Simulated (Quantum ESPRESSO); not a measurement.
# BN(110), H on both faces, stepped through the number of layers, part 4 of 10

Wanted: a table for BN(110), H on both faces against the number of layers, and what can be fitted to it.

Quantum ESPRESSO 7.5; plane-wave DFT, PBE, GBRV ultrasoft pseudopotentials.

So far. Step 2 (Relaxing cell and ions of the reference):  The last row is no step: it is a fresh SCF in the final cell with a new plane-wave basis, +0 meV from the row before. Step 4 (Relaxing the ions, 3 layers): The relaxation lowers the energy by 16 meV an atom.

### 5. Ground state, 3 layers

A run with the dipole correction and no field is the reference.

The input, m0.f0.in:

```
&control
  prefix = 'm0.f0'
  outdir = './out'
  pseudo_dir = './pseudo'
  calculation = 'scf'
  tprnfor = .true.
  tefield = .true.
  dipfield = .true.
/
&system
  ibrav = 0
  nat = 10
  ntyp = 3
  ecutwfc = 40
  ecutrho = 200
  occupations = 'smearing'
  smearing = 'fd'
  degauss = 0.002
  edir = 3
  emaxpos = 0.97
  eopreg = 0.04
  eamp = 0.0
  nbnd = 18
/
&electrons
  conv_thr = 1e-09
  mixing_beta = 0.4
  electron_maxstep = 120
  mixing_mode = 'plain'
/
ATOMIC_SPECIES
  H   1.0080  h_pbe_v1.4.uspp.F.UPF
  B   10.8100  b_pbe_v1.4.uspp.F.UPF
  N   14.0070  n_pbe_v1.2.uspp.F.UPF
CELL_PARAMETERS angstrom
  3.62362632200000 0.00000000000000 0.00000000000000
  0.00000000000000 2.56232690000000 0.00000000000000
  0.00000000000000 0.00000000000000 20.49063760348631
ATOMIC_POSITIONS crystal
  H   0.823158104200 0.000000000000 0.386327780700
  H   0.409023957000 0.500000000000 0.398259229000
  B   0.000061721300 0.000000000000 0.437203079300
  N   0.244586111800 0.500000000000 0.439316297200
  B   0.504533483400 0.500000000000 0.500000000000
  N   0.750453816200 0.000000000000 0.500000000000
  B   0.000061721300 0.000000000000 0.562796920700
  N   0.244586111800 0.500000000000 0.560683702800
  H   0.409023957000 0.500000000000 0.601740771000
  H   0.823158104200 0.000000000000 0.613672219300
K_POINTS automatic
  6 8 1 0 0 0
```

Launch:

```console
> OMP_NUM_THREADS=1 mpirun -n 4 pw.x -nk 2 -in m0.f0.in > m0.f0.out
```

Log:

```text
[banner, memory and clock lines left out]
Program PWSCF v.7.5 starts
[citation notice left out]

[...]
bravais-lattice index     =            0
     lattice parameter (alat)  =       6.8477  a.u.
     unit-cell volume          =    1283.8965 (a.u.)^3
     number of atoms/cell      =           10
     number of atomic types    =            3
     number of electrons       =        28.00
     number of Kohn-Sham states=           18
     kinetic-energy cutoff     =      40.0000  Ry
     charge density cutoff     =     200.0000  Ry
     scf convergence threshold =      1.0E-09
     mixing beta               =       0.4000
     number of iterations used =            8  plain     mixing
     Exchange-correlation= SLA  PW   PBE  PBE
                           (   1   4   3   4   0   0   0)

[...]
PseudoPot. # 1 for H  read from file:
     ./pseudo/h_pbe_v1.4.uspp.F.UPF
     Pseudo is Ultrasoft, Zval =  1.0
     Generated by new atomic code, or converted to UPF format
     Using radial grid of  615 points,  2 beta functions with:
                l(1) =   0
                l(2) =   0
     Q(r) pseudized with  8 coefficients,  rinner =    0.700

     PseudoPot. # 2 for B  read from file:
     ./pseudo/b_pbe_v1.4.uspp.F.UPF
     Pseudo is Ultrasoft + core correction, Zval =  3.0
     Generated by new atomic code, or converted to UPF format
     Using radial grid of  781 points,  4 beta functions with:
                l(1) =   0
                l(2) =   0
                l(3) =   1
                l(4) =   1
     Q(r) pseudized with  8 coefficients,  rinner =    1.100   1.100   1.100

     PseudoPot. # 3 for N  read from file:
     ./pseudo/n_pbe_v1.2.uspp.F.UPF
     Pseudo is Ultrasoft + core correction, Zval =  5.0
     Generated by new atomic code, or converted to UPF format
     Using radial grid of  729 points,  4 beta functions with:
                l(1) =   0
                l(2) =   0
                l(3) =   1
                l(4) =   1
     Q(r) pseudized with  8 coefficients,  rinner =    0.900   0.900   0.900

     atomic species   valence    mass     pseudopotential
     H                 1.00     1.00800     H ( 1.00)
     B                 3.00    10.81000     B ( 1.00)
     N                 5.00    14.00700     N ( 1.00)

     No symmetry found

[...]
number of k points=    26  Fermi-Dirac smearing, width (Ry)=  0.0020
[...]
Dense  grid:    61301 G-vectors     FFT dimensions: (  32,  24, 180)

     Smooth grid:    43855 G-vectors     FFT dimensions: (  27,  20, 160)

     Initial potential from superposition of free atoms

     starting charge      27.9991, renormalised to      28.0000

     negative rho (up, down):  9.216E-05 0.000E+00

     Adding external electric field

     Computed dipole along edir(3) :
        Dipole                0.0000 Ry au,          0.0000 Debye
        Dipole field          0.0000 Ry au,

        Potential amp.       -0.0000 Ry
        Total length         37.1728 bohr

     Starting wfcs are   28 randomized atomic wfcs

     per-process dynamical memory:    32.3 Mb

     Self-consistent Calculation

     iteration #  1     ecut=    40.00 Ry     beta= 0.40
     Davidson diagonalization with overlap
     ethr =  1.00E-02,  avg # of iterations =  3.0

     negative rho (up, down):  1.516E-04 0.000E+00

     Adding external electric field

     Computed dipole along edir(3) :
        Dipole                0.0002 Ry au,          0.0005 Debye
        Dipole field          0.0000 Ry au,

        Potential amp.       -0.0001 Ry
        Total length         37.1728 bohr

     total energy              =     -84.65170266 Ry
     estimated scf accuracy    <       1.03586143 Ry

     iteration #  2     ecut=    40.00 Ry     beta= 0.40
[...]
negative rho (up, down):  2.598E-04 0.000E+00

[...]
Dipole               -0.0003 Ry au,         -0.0008 Debye
[...]
total energy              =     -84.76721651 Ry
     estimated scf accuracy    <       0.11960531 Ry

     iteration #  3     ecut=    40.00 Ry     beta= 0.40
[...]
negative rho (up, down):  3.587E-04 0.000E+00

[...]
Dipole                0.0004 Ry au,          0.0009 Debye
[...]
total energy              =     -84.76616824 Ry
     estimated scf accuracy    <       0.02905486 Ry

     iteration #  4     ecut=    40.00 Ry     beta= 0.40
[...]
negative rho (up, down):  4.015E-04 0.000E+00

[...]
Dipole               -0.0002 Ry au,         -0.0006 Debye
[...]
total energy              =     -84.76837963 Ry
     estimated scf accuracy    <       0.00118179 Ry

     iteration #  5     ecut=    40.00 Ry     beta= 0.40
[...]
negative rho (up, down):  4.271E-04 0.000E+00

[...]
Dipole                0.0003 Ry au,          0.0008 Debye
[...]
total energy              =     -84.76854066 Ry
     estimated scf accuracy    <       0.00015244 Ry

     iteration #  6     ecut=    40.00 Ry     beta= 0.40
[...]
negative rho (up, down):  4.415E-04 0.000E+00

[...]
Dipole               -0.0002 Ry au,         -0.0005 Debye
[...]
total energy              =     -84.76856136 Ry
     estimated scf accuracy    <       0.00000632 Ry

     iteration #  7     ecut=    40.00 Ry     beta= 0.40
[...]
negative rho (up, down):  4.505E-04 0.000E+00

[...]
Dipole                0.0002 Ry au,          0.0005 Debye
[...]
total energy              =     -84.76856312 Ry
     estimated scf accuracy    <       0.00000120 Ry

     iteration #  8     ecut=    40.00 Ry     beta= 0.40
[...]
negative rho (up, down):  4.558E-04 0.000E+00

[...]
Dipole               -0.0001 Ry au,         -0.0002 Debye
[...]
total energy              =     -84.76856335 Ry
     estimated scf accuracy    <       0.00000011 Ry

     iteration #  9     ecut=    40.00 Ry     beta= 0.40
[...]
negative rho (up, down):  4.590E-04 0.000E+00

[...]
Dipole                0.0000 Ry au,          0.0000 Debye
[...]
total energy              =     -84.76856338 Ry
     estimated scf accuracy    <       0.00000002 Ry

     iteration # 10     ecut=    40.00 Ry     beta= 0.40
[...]
negative rho (up, down):  4.610E-04 0.000E+00

[...]
Dipole                0.0000 Ry au,          0.0000 Debye
[...]
total energy              =     -84.76856338 Ry
     estimated scf accuracy    <          2.7E-09 Ry

     iteration # 11     ecut=    40.00 Ry     beta= 0.40
[...]
negative rho (up, down):  4.639E-04 0.000E+00

[...]
Dipole               -0.0000 Ry au,         -0.0000 Debye
[...]
End of self-consistent calculation

          k = 0.0000 0.0000 0.0000 (  5461 PWs)   bands (ev):

   -21.1226 -19.0320 -16.8297 -10.3707  -9.9712  -8.9764  -8.0031  -7.2917
    -5.9233  -5.4027  -4.0644  -3.4146  -2.4131  -2.3468   2.1088   2.5642
     3.1933   4.1114

          k = 0.0000 0.1768 0.0000 (  5439 PWs)   bands (ev):

   -20.8859 -18.8415 -16.7233 -10.1878  -9.7911  -8.8644  -7.8204  -7.1975
    -6.9116  -5.4360  -4.9385  -3.6565  -3.2057  -2.4645   2.4485   2.8841
     3.5571   4.4473

[...]
the Fermi energy is     0.3712 ev

!    total energy              =     -84.76856338 Ry
     estimated scf accuracy    <          6.1E-10 Ry
     smearing contrib. (-TS)   =       0.00000000 Ry
     internal energy E=F+TS    =     -84.76856338 Ry

     The total energy is F=E-TS. E is the sum of the following terms:
     one-electron contribution =   -1151.41622011 Ry
     hartree contribution      =     582.76717884 Ry
     xc contribution           =     -28.46104904 Ry
     ewald contribution        =     512.34152692 Ry
     electric field correction =       0.00000000 Ry

     convergence has been achieved in  11 iterations

     negative rho (up, down):  4.639E-04 0.000E+00

     Forces acting on atoms (cartesian axes, Ry/au):

     atom    1 type  1   force =    -0.00016632    0.00000001   -0.00056169
     atom    2 type  1   force =    -0.00014745    0.00000000   -0.00039502
     atom    3 type  2   force =    -0.00033398    0.00000000    0.00017431
     atom    4 type  3   force =     0.00050214   -0.00000001    0.00051968
     atom    5 type  2   force =     0.00027212    0.00000000   -0.00000085
     atom    6 type  3   force =     0.00001977   -0.00000004   -0.00000013
     atom    7 type  2   force =    -0.00033435   -0.00000000   -0.00017507
     atom    8 type  3   force =     0.00050157    0.00000002   -0.00051984
     atom    9 type  1   force =    -0.00014698    0.00000001    0.00039596
     atom   10 type  1   force =    -0.00016652    0.00000001    0.00056264

     Total force =     0.001564     Total SCF correction =     0.000068

[...]
```

Run time: 10 s. Hardware: 4 MPI ranks of Arm Neoverse V2, shared host; peak memory 0.31 GiB; 40 s of CPU time.

This step gave:

| Item | Value |
| --- | --- |
| dipole along the normal | 0 e·Å |
| valence top, on the run's zero | -2.347 eV |
| conduction bottom, on the run's zero | 2.109 eV |
| gap by band count | 4.456 eV |

### 6. Electrostatic potential, 3 layers

plot_num = 11 writes the bare and Hartree potential, from which vacuum levels or, in a crystal, the mean potential are read.

The input, m0.f0.pot.in:

```
&inputpp
  prefix = 'm0.f0'
  outdir = './out'
  filplot = 'm0.f0.pot.dat'
  plot_num = 11
/
```

Launch:

```console
> OMP_NUM_THREADS=1 mpirun -n 4 pp.x -in m0.f0.pot.in > m0.f0.pot.out
```

Log:

```text
[banner, memory and clock lines left out]
Program POST-PROC v.7.5 starts

          URL

     ./out/m0.f0.save/

     IMPORTANT: XC functional enforced from input :
     Exchange-correlation= PBE
                           (   1   4   3   4   0   0   0)
     Any further DFT definition will be discarded
     Please, verify this is what you really want

     negative rho (up, down):  4.639E-04 0.000E+00

     Adding external electric field

     Computed dipole along edir(3) :
        Dipole               -0.0000 Ry au,         -0.0000 Debye
        Dipole field         -0.0000 Ry au,

        Potential amp.        0.0000 Ry
        Total length         37.1728 bohr

     Calling punch_plot, plot_num =  11

     Adding external electric field

     Computed dipole along edir(3) :
        Dipole               -0.0000 Ry au,         -0.0000 Debye
        Dipole field         -0.0000 Ry au,

        Potential amp.        0.0000 Ry
        Total length         37.1728 bohr

     Writing data to file  m0.f0.pot.dat
     Message from routine chdens:
     namelist plot not found or invalid, exiting
```

It took 0.73 s on 4 MPI ranks; peak memory 0.09 GiB; 2.6 s of CPU time.

Read from the output:

| Item | Value |
| --- | --- |
| slope of the potential above | 1.02e-5 eV/Å |
| upper vacuum line continued to the top atoms, over the valence top | 5.759 eV |
| slope of the potential below | -6.83e-6 eV/Å |
| lower vacuum line continued to the bottom atoms, over the valence top | 5.759 eV |
| vacuum level at the upper face over the valence top of the mesh | 5.759 eV |
| vacuum level at the lower face over the valence top of the mesh | 5.759 eV |

Electrostatic potential energy of an electron, with the sawtooth; zero at the highest filled level of the SCF mesh. Table of potential energy, planar mean by z:

z (Å), potential energy, planar mean (eV) and a bar from the least value:
```
        0        5.8 ##############################
        1        5.8 ##############################
        2        5.8 ##############################
        3        5.8 ##############################
        4        5.8 ##############################
        5        5.8 ##############################
        6        5.7 ##############################
        7        5.4 #############################
        8        0.6 ######################
        9      -13.8 
       10      -10.4 #####
       11       -4.1 ###############
       12       -3.2 ################
       13        4.2 ############################
       14        5.7 ##############################
       15        5.8 ##############################
       16        5.8 ##############################
       17        5.8 ##############################
       18        5.8 ##############################
       19        5.8 ##############################
       20        5.8 ##############################
```

(Continued in part 5 of 10.)

[Logs are printed without paths, hosts, clocks, repeated set-up lines and the standing remarks that a program may print on its own settings, such as how far it seeks lower states.]

[Hosts, paths, dates, database ids (printed as entryN), source tags and the programs' standing remarks are cut or masked in the printed files.]

[Maps of the electrostatic potential energy from the unnamed code leave out the sawtooth potential of an applied field or a dipole correction, so their vacuum need not be flat; planar profiles and work functions include it.]
